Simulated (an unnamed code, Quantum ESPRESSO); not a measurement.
Records of electronic-structure calculations.

## Evanescent states of TlCl, caesium chloride type, lattice constant set to 3.91 Å

The structure is cubic, space group Pm-3m (No. 221). Conventional cell: a = 3.910 Å, b = 3.910 Å, c = 3.910 Å, α = 90.00°, β = 90.00°, γ = 90.00°. Tl has 8 Cl at 3.39 Å nearest. Nearest to Cl lie 8 Tl at 3.39 Å. Farther neighbours and most contacts between anions are not listed.

| Quantity | Value |
| --- | --- |
| method | plane-wave DFT, PBE, GBRV ultrasoft pseudopotentials (and 2 further levels or steps) |
| program | Quantum ESPRESSO 7.5 and the unnamed code |
| settings of one run | cutoff 40 Ry, fixed occupations, nbnd 14, SCF threshold 1.00e-9 Ry, gbrv-pbe-1.5 potentials, 6×6×6 k-mesh |
| notes | The structure was built from a prototype and need not be the compound’s stable phase. A semilocal gap is too small, often by a third to a half and by more in narrow-gap crystals, so real barriers decay faster. Spin-orbit coupling is left out; depending on the atoms that carry the levels of interest, it can split and shift them by tenths of an eV to an eV or more. |
| gap on the SCF mesh | 2.22 eV |
| smallest κ at mid-gap among the four k points, at the zone centre | 0.182 Å⁻¹ |
| peak of the smallest κ in the stop band at the zone centre | 0.184 Å⁻¹ |
| peak of the smallest κ in the stop band at (1/2, 0) | 0.255 Å⁻¹ |
| peak of the smallest κ in the stop band at (1/2, 1/2) | 0.337 Å⁻¹ |
| peak of the smallest κ in the stop band at (1/4, 0) | 0.484 Å⁻¹ |
| energy of the peak at the zone centre, over the highest filled level | 0.92 eV |
| peak at the zone centre by the unnamed code | 0.183 Å⁻¹ |

With a gap of 2.22 eV on the mesh, the smallest κ at mid-gap among the four k points, at the zone centre is 0.182 Å⁻¹ (PBE, GBRV ultrasoft). For a barrier with the Fermi level at mid-gap the slowest state found, at the zone centre, loses a factor of ten in probability every 6.3 Å or so.

## Complex bands of GaAs, zinc blende type, lattice constant set to 5.692 Å

It takes space group F-43m (No. 216, cubic). The conventional cell has a = 5.692 Å, b = 5.692 Å, c = 5.692 Å, α = 90.00°, β = 90.00°, γ = 90.00°. Nearest to Ga lie 4 As at 2.46 Å. Nearest to As lie 4 Ga at 2.46 Å. Farther neighbours are not listed.

- method: plane-wave DFT, PBEsol, GBRV ultrasoft pseudopotentials (and 2 further levels or steps)
- program: Quantum ESPRESSO 7.5 and the unnamed code
- settings of one run: cutoff 40 Ry, fixed occupations, nbnd 28, SCF threshold 1.00e-9 Ry, gbrv-pbesol-1.5 potentials, 6×6×6 k-mesh
- notes: The gap holds only 1 points of the energy grid, so peaks are resolved roughly. A semilocal gap is too small, often by a third to a half and by more in narrow-gap crystals, so real barriers decay faster. Spin-orbit coupling is left out; depending on the atoms that carry the levels of interest, it can split and shift them by tens to hundreds of meV.
- gap on the SCF mesh: 0.30 eV
- smallest κ at mid-gap among the four k points, at the zone centre: 0.018 Å⁻¹
- peak of the smallest κ in the stop band at the zone centre: 0.019 Å⁻¹
- peak of the smallest κ in the stop band at (1/2, 0): 0.134 Å⁻¹
- peak of the smallest κ in the stop band at (1/4, 0): 0.140 Å⁻¹
- peak at the zone centre by the unnamed code: 0.018 Å⁻¹

With a gap of 0.30 eV on the mesh, the smallest κ at mid-gap among the four k points, at the zone centre is 0.018 Å⁻¹ (PBEsol, GBRV ultrasoft). For a barrier with the Fermi level at mid-gap the slowest state found, at the zone centre, loses a factor of ten in probability every 64 Å or so.

Wall times in the study that this comes from, which may hold more runs than are used here, on shared hosts:

| program | run | level | formula | atoms | k-mesh | cutoff | hardware | wall time |
| --- | --- | --- | --- | --- | --- | --- | --- | --- |
| unnamed code | SCF and transmission | PBEsol | GaAs | 4 | 6×6×6 | 420 eV | 2 threads of Intel Xeon Platinum 8259CL at 2.50GHz (Skylake/Cascade Lake) | 18 s |
| unnamed code | SCF and transmission | PBE | TlCl | 2 | 6×6×6 | 420 eV | 2 threads of Intel Xeon Platinum 8259CL at 2.50GHz (Skylake/Cascade Lake) | 21 s |

Each time is that of one step. Some steps read the files of earlier runs, which need not all be listed here.

[Hosts, paths, dates, database ids (printed as entryN), source tags and the programs' standing remarks are cut or masked in the printed files.]

[Maps of the electrostatic potential energy from the unnamed code leave out the sawtooth potential of an applied field or a dipole correction, so their vacuum need not be flat; planar profiles and work functions include it.]
